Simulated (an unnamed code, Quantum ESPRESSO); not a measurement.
# Band edges of Bi2Se3 quintuple layer, 1 layer under strain, part 2 of 2

Aim: band edges, gap and stiffness of Bi2Se3 quintuple layer, 1 layer under biaxial strain.

Quantum ESPRESSO 7.5; plane-wave DFT, PBE, GBRV ultrasoft pseudopotentials; geometry by the unnamed code with PAW datasets.

So far: The structure; Geometry from the unnamed code.

### 3. The script

Under ESM bc1 levels count from the vacuum, or from the mean of the two vacuum levels where the sheet has a dipole, so band edges at unlike strains can be compared.

Level of this step: plane-wave DFT, PBE, GBRV ultrasoft pseudopotentials (Quantum ESPRESSO 7.5).

File run.py:

```python
import json
import numpy as np
from ase import Atoms
from ase.calculators.espresso import Espresso, EspressoProfile

profile = EspressoProfile(command='mpirun -n 4 pw.x -nk 4', pseudo_dir='../pseudo')
pseudopotentials = {'Bi': 'bi_pbe_v1.uspp.F.UPF', 'Se': 'se_pbe_v1.uspp.F.UPF'}
system = {'ecutwfc': 40, 'ecutrho': 200, 'occupations': 'smearing', 'smearing': 'fd', 'degauss': 0.002}


def calculator(name, kpts, **extra):
    data = dict(control=dict(tprnfor=True, verbosity='high', disk_io='none'),
                system=system | extra,
                electrons=dict(conv_thr=1e-09, mixing_beta=0.4, mixing_mode='plain',
                               electron_maxstep=100))
    return Espresso(profile=profile, directory=name, pseudopotentials=pseudopotentials, kpts=kpts, input_data=data)


def centre(atoms):
    z = atoms.positions[:, 2]
    atoms.positions[:, 2] -= (z.max() + z.min()) / 2  # ESM wants the slab about z = 0
    return atoms

sheet = Atoms(
    ['Se', 'Bi', 'Se', 'Bi', 'Se'],
    scaled_positions=[
        [0.3333333333, 0.6666666667, 0.3415778965],
        [0.6666666667, 0.3333333333, 0.4120796961],
        [0.0000000000, 0.0000000000, 0.5000000136],
        [0.3333333333, 0.6666666667, 0.5879202878],
        [0.6666666667, 0.3333333333, 0.6584221059]],
    cell=[
        [4.183764170032, 0.000000000000, 0.000000000000],
        [-2.091882085016, 3.623246054691, 0.000000000000],
        [0.000000000000, 0.000000000000, 22.200000000000]],
    pbc=True)

rows = []
for strain in [-0.03, -0.015, 0.0, 0.015, 0.03]:
    atoms = sheet.copy()
    atoms.set_cell(sheet.cell.array * [[1 + strain], [1 + strain], [1]], scale_atoms=True)
    atoms = centre(atoms)
    atoms.calc = calculator(f's{strain:+.3f}', (12, 12, 1), assume_isolated='esm', esm_bc='bc1', nbnd=28)
    energy = atoms.get_potential_energy()
    levels = np.array([atoms.calc.get_eigenvalues(kpt=i) for i in range(len(atoms.calc.get_ibz_k_points()))])
    top, bottom = levels[:, 23].max(), levels[:, 24].min()
    direct = (levels[:, 24] - levels[:, 23]).min()
    rows.append([strain, energy, top, bottom, direct])
    print(f'strain {strain:+.3f}: E = {energy:.5f} eV, valence top {top:.3f}, conduction bottom {bottom:.3f}, '
          f'gap {bottom - top:.3f}, least direct gap {direct:.3f} eV')

x, energy, top, bottom, direct = np.array(rows).T
area = np.linalg.norm(np.cross(*sheet.cell[:2]))
stiffness = np.polyfit(x, energy, 2)[0] / area * 16.0218  # C11 + C12, heights clamped
print(f'valence and conduction edges move by {np.polyfit(x, top, 1)[0]:.2f} and {np.polyfit(x, bottom, 1)[0]:.2f} eV per unit biaxial strain')
print(f'C11 + C12 with clamped heights: {stiffness:.1f} N/m')
json.dump(dict(rows=rows, stiffness=stiffness), open('result.json', 'w'))
```

Launch:

```sh
$ OMP_NUM_THREADS=1 python run.py
```

The log of the run:

```text
strain -0.030: E = -6823.07027 eV, valence top -5.836, conduction bottom -4.825, gap 1.011, least direct gap 1.372 eV
strain -0.015: E = -6823.15724 eV, valence top -5.923, conduction bottom -4.986, gap 0.938, least direct gap 1.325 eV
strain +0.000: E = -6823.18419 eV, valence top -6.002, conduction bottom -5.133, gap 0.869, least direct gap 1.271 eV
strain +0.015: E = -6823.15723 eV, valence top -6.072, conduction bottom -5.267, gap 0.805, least direct gap 1.210 eV
strain +0.030: E = -6823.08205 eV, valence top -6.135, conduction bottom -5.391, gap 0.743, least direct gap 1.143 eV
valence and conduction edges move by -4.97 and -9.42 eV per unit biaxial strain
C11 + C12 with clamped heights: 126.9 N/m
```

The input that ASE wrote for the first run, and its log:

```
&CONTROL
   verbosity        = 'high'
   tprnfor          = .true.
   disk_io          = 'none'
   pseudo_dir       = '../pseudo'
/
&SYSTEM
   nbnd             = 28
   ecutwfc          = 40
   ecutrho          = 200
   occupations      = 'smearing'
   degauss          = 0.002
   smearing         = 'fd'
   assume_isolated  = 'esm'
   esm_bc           = 'bc1'
   ntyp             = 2
   nat              = 5
   ibrav            = 0
/
&ELECTRONS
   electron_maxstep = 100
   conv_thr         = 1e-09
   mixing_mode      = 'plain'
   mixing_beta      = 0.4
/
&IONS
/
&CELL
/
&FCP
/
&RISM
/
ATOMIC_SPECIES
Se 78.971 se_pbe_v1.uspp.F.UPF
Bi 208.9804 bi_pbe_v1.uspp.F.UPF

K_POINTS automatic
12 12 1  0 0 0

CELL_PARAMETERS angstrom
4.05825124493104 0.00000000000000 0.00000000000000
-2.02912562246552 3.51454867305027 0.00000000000000
0.00000000000000 0.00000000000000 22.20000000000000

ATOMIC_POSITIONS angstrom
Se -0.0000000002 2.3430324488 -3.5169707243  
Bi 2.0291256227 1.1715162242 -1.9518307732  
Se 0.0000000000 0.0000000000 0.0000002753  
Bi -0.0000000002 2.3430324488 1.9518303625  
Se 2.0291256227 1.1715162242 3.5169707243
```

```text
Program PWSCF v.7.5 starts
[citation notice left out]

     Parallel version (MPI & OpenMP), running on       4 processor cores
     Number of MPI processes:                 4
     Threads/MPI process:                     1

     MPI processes distributed on     1 nodes
[... 1 line left out ...]

Warning: card &CELL ignored
Warning: card &FCP ignored
Warning: card &RISM ignored

     Current dimensions of program PWSCF are:
     Max number of different atomic species (ntypx) = 10
     Max number of k-points (npk) =  40000
     Max angular momentum in pseudopotentials (lmaxx) =  4
     Message from routine setup:
     using ibrav=0 with symmetry is DISCOURAGED, use correct ibrav instead

     K-points division:     npool     =       4
     Subspace diagonalization in iterative solution of the eigenvalue problem:
     a serial algorithm will be used

     G-vector sticks info
     --------------------
     sticks:   dense  smooth     PW     G-vecs:    dense   smooth      PW
     Sum         817     649    199               102093    73141   11797

     Using Slab Decomposition

     bravais-lattice index     =            0
     lattice parameter (alat)  =       7.6690  a.u.
     unit-cell volume          =    2136.7714 (a.u.)^3
     number of atoms/cell      =            5
     number of atomic types    =            2
     number of electrons       =        48.00
     number of Kohn-Sham states=           28
     kinetic-energy cutoff     =      40.0000  Ry
     charge density cutoff     =     200.0000  Ry
     scf convergence threshold =      1.0E-09
     mixing beta               =       0.4000
     number of iterations used =            8  plain     mixing
     Exchange-correlation= SLA  PW   PBE  PBE
                           (   1   4   3   4   0   0   0)

     Effective Screening Medium Method
     =================================
     Boundary Conditions: Vacuum-Slab-Vacuum
     total charge in unit cell        =   0.0000
     grid points for fit at edges     =        4

[... 10 lines left out ...]
     PseudoPot. # 1 for Se read from file:
     ../pseudo/se_pbe_v1.uspp.F.UPF
     Pseudo is Ultrasoft + core correction, Zval =  6.0
     Generated by new atomic code, or converted to UPF format
     Using radial grid of  877 points,  6 beta functions with:
                l(1) =   0
                l(2) =   0
                l(3) =   1
                l(4) =   1
                l(5) =   2
                l(6) =   2
     Q(r) pseudized with  8 coefficients,  rinner =    1.300   1.300   1.300
                                                       1.300   1.300

     PseudoPot. # 2 for Bi read from file:
     ../pseudo/bi_pbe_v1.uspp.F.UPF
     Pseudo is Ultrasoft + core correction, Zval = 15.0
     Generated by new atomic code, or converted to UPF format
     Using radial grid of  899 points,  6 beta functions with:
                l(1) =   0
                l(2) =   0
[... 940 lines left out ...]

     negative rho (up, down):  8.845E-02 0.000E+00

     Forces acting on atoms (cartesian axes, Ry/au):

     atom    1 type  1   force =    -0.00000000   -0.00000000   -0.01795087
     atom    2 type  2   force =    -0.00000000   -0.00000000    0.00728845
     atom    3 type  1   force =     0.00000000    0.00000000    0.00000000
     atom    4 type  2   force =     0.00000000    0.00000000   -0.00728845
     atom    5 type  1   force =    -0.00000000   -0.00000000    0.01795087
     The non-local contrib.  to forces
     atom    1 type  1   force =     0.00000000    0.00000000    0.26809703
     atom    2 type  2   force =     0.00000000    0.00000000   -0.25058716
     atom    3 type  1   force =     0.00000000    0.00000000    0.00000000
     atom    4 type  2   force =     0.00000000   -0.00000000    0.25058716
     atom    5 type  1   force =     0.00000000    0.00000000   -0.26809703
     The ionic contribution  to forces
     atom    1 type  1   force =     0.00000000   -0.00000000  -58.82375342
     atom    2 type  2   force =    -0.00000000    0.00000000  -79.09129380
     atom    3 type  1   force =     0.00000000   -0.00000000    0.00000285
     atom    4 type  2   force =     0.00000000   -0.00000000   79.09128890
     atom    5 type  1   force =    -0.00000000    0.00000000   58.82375547
     The local contribution  to forces
     atom    1 type  1   force =     0.00000000   -0.00000000   58.56739364
     atom    2 type  2   force =    -0.00000003    0.00000002   79.34137304
     atom    3 type  1   force =    -0.00000000    0.00000000    0.00000121
     atom    4 type  2   force =     0.00000003   -0.00000001  -79.34126384
     atom    5 type  1   force =    -0.00000000    0.00000000  -58.56738061
     The core correction contribution to forces
     atom    1 type  1   force =    -0.00000000    0.00000000   -0.02962996
     atom    2 type  2   force =    -0.00000000    0.00000000    0.00791948
     atom    3 type  1   force =     0.00000000   -0.00000000    0.00000020
     atom    4 type  2   force =     0.00000000   -0.00000000   -0.00791740
     atom    5 type  1   force =     0.00000000   -0.00000000    0.02962996
     The Hubbard contrib.    to forces
     atom    1 type  1   force =     0.00000000    0.00000000    0.00000000
     atom    2 type  2   force =     0.00000000    0.00000000    0.00000000
     atom    3 type  1   force =     0.00000000    0.00000000    0.00000000
     atom    4 type  2   force =     0.00000000    0.00000000    0.00000000
     atom    5 type  1   force =     0.00000000    0.00000000    0.00000000
     The SCF correction term to forces
     atom    1 type  1   force =    -0.00000000    0.00000000   -0.00005062
     atom    2 type  2   force =    -0.00000000    0.00000000   -0.00006992
     atom    3 type  1   force =    -0.00000000   -0.00000000    0.00000000
     atom    4 type  2   force =     0.00000000   -0.00000000    0.00006992
     atom    5 type  1   force =     0.00000000    0.00000000    0.00005062

     Total force =     0.027399     Total SCF correction =     0.000122
     Message from routine punch:
     Nothing written, as per user request (disk_io='none')

[... 1 line left out ...]

[... 1 line left out ...]

[... 1 line left out ...]

[... 3 lines left out ...]

[... 1 line left out ...]

[... 2 lines left out ...]

[... 1 line left out ...]

[... 1 line left out ...]

=------------------------------------------------------------------------------=
   JOB DONE.
=------------------------------------------------------------------------------=
```

Read from the output:

- biaxial stiffness: 126.9 N/m

Band edge from the vacuum level against biaxial strain:

```csv
biaxial strain (%),valence top (eV),conduction bottom (eV)
-3.00,-5.84,-4.83
-1.50,-5.92,-4.99
0.00,-6.00,-5.13
1.50,-6.07,-5.27
3.00,-6.13,-5.39
```

The gap by biaxial strain:

```csv
biaxial strain (%),on the mesh (eV),least direct (eV)
-3.00,1.01,1.37
-1.50,0.938,1.33
0.00,0.869,1.27
1.50,0.805,1.21
3.00,0.743,1.14
```

The energy over the lowest by biaxial strain:

```csv
biaxial strain (%),energy over the lowest (meV)
-3.00,114
-1.50,27.0
0.00,0
1.50,27.0
3.00,102
```

### 4. Running the series: PBE, SSSP efficiency

Level of this step: plane-wave DFT, PBE, SSSP efficiency pseudopotentials (Quantum ESPRESSO 7.5).

run.py, as its differences from the input of step 3:

```diff
@@ -6,4 +6,4 @@
 profile = EspressoProfile(command='mpirun -n 4 pw.x -nk 4', pseudo_dir='../pseudo')
-pseudopotentials = {'Bi': 'bi_pbe_v1.uspp.F.UPF', 'Se': 'se_pbe_v1.uspp.F.UPF'}
-system = {'ecutwfc': 40, 'ecutrho': 200, 'occupations': 'smearing', 'smearing': 'fd', 'degauss': 0.002}
+pseudopotentials = {'Bi': 'Bi_pbe_v1.uspp.F.UPF', 'Se': 'Se_pbe_v1.uspp.F.UPF'}
+system = {'ecutwfc': 45, 'ecutrho': 360, 'occupations': 'smearing', 'smearing': 'fd', 'degauss': 0.002}
```

Launch:

```sh
$ OMP_NUM_THREADS=1 python run.py
```

The log of the run:

```text
strain -0.030: E = -6823.10438 eV, valence top -5.836, conduction bottom -4.825, gap 1.011, least direct gap 1.372 eV
strain -0.015: E = -6823.19132 eV, valence top -5.923, conduction bottom -4.985, gap 0.938, least direct gap 1.325 eV
strain +0.000: E = -6823.21823 eV, valence top -6.002, conduction bottom -5.132, gap 0.870, least direct gap 1.271 eV
strain +0.015: E = -6823.19126 eV, valence top -6.072, conduction bottom -5.267, gap 0.805, least direct gap 1.210 eV
strain +0.030: E = -6823.11601 eV, valence top -6.135, conduction bottom -5.391, gap 0.744, least direct gap 1.143 eV
valence and conduction edges move by -4.97 and -9.42 eV per unit biaxial strain
C11 + C12 with clamped heights: 126.9 N/m
```

Table of band edge from the vacuum level by biaxial strain:

```csv
biaxial strain (%),valence top (eV),conduction bottom (eV)
-3.00,-5.84,-4.83
-1.50,-5.92,-4.99
0.00,-6.00,-5.13
1.50,-6.07,-5.27
3.00,-6.13,-5.39
```

Table of gap by biaxial strain:

```csv
biaxial strain (%),on the mesh (eV),least direct (eV)
-3.00,1.01,1.37
-1.50,0.938,1.33
0.00,0.870,1.27
1.50,0.805,1.21
3.00,0.744,1.14
```

The energy over the lowest by biaxial strain:

```csv
biaxial strain (%),energy over the lowest (meV)
-3.00,114
-1.50,26.9
0.00,0
1.50,27.0
3.00,102
```

### 5. The arithmetic

Under equal strain ε in the plane, E = A (C11 + C12) ε². From the points at ±1.5 %: d²E/dε² = (26.95 + 26.96 − 2 × 0.00) meV / 0.015² = 240 eV, and 240/(2 × 15.159 Å²) × 16.02 = 127 N/m.

### 6. What came out

* C11 + C12, heights clamped, PBE, GBRV ultrasoft: 127 N/m
* gap on the mesh at zero strain, PBE, GBRV ultrasoft: 0.87 eV
* valence top below the vacuum at zero strain, PBE, GBRV ultrasoft: 6.00 eV
* shift of the valence top per unit biaxial strain, PBE, GBRV ultrasoft: -5.0 eV
* shift of the conduction bottom per unit biaxial strain, PBE, GBRV ultrasoft: -9.4 eV
* C11 + C12, heights clamped, PBE, SSSP efficiency: 127 N/m
* gap on the mesh at zero strain, PBE, SSSP efficiency: 0.87 eV
* valence top below the vacuum at zero strain, PBE, SSSP efficiency: 6.00 eV
* shift of the valence top per unit biaxial strain, PBE, SSSP efficiency: -5.0 eV
* shift of the conduction bottom per unit biaxial strain, PBE, SSSP efficiency: -9.4 eV

**Reading.** The sheet's biaxial stiffness comes to 127 N/m and its gap at zero strain to 0.87 eV (PBE, GBRV ultrasoft). From −3 % to +3 % the gap on the mesh goes from 1.01 to 0.74 eV; it is indirect at every strain. Heights are clamped under strain, which makes a sheet with several atomic planes too stiff. Semilocal gaps are too small. Spin-orbit coupling is left out; depending on the atoms that carry the levels of interest, it can split and shift them by tenths of an eV to an eV or more.

[Logs are printed without paths, hosts, clocks, repeated set-up lines and the standing remarks that a program may print on its own settings, such as how far it seeks lower states.]

[Hosts, paths, dates, database ids (printed as entryN), source tags and the programs' standing remarks are cut or masked in the printed files.]

[Maps of the electrostatic potential energy from the unnamed code leave out the sawtooth potential of an applied field or a dipole correction, so their vacuum need not be flat; planar profiles and work functions include it.]
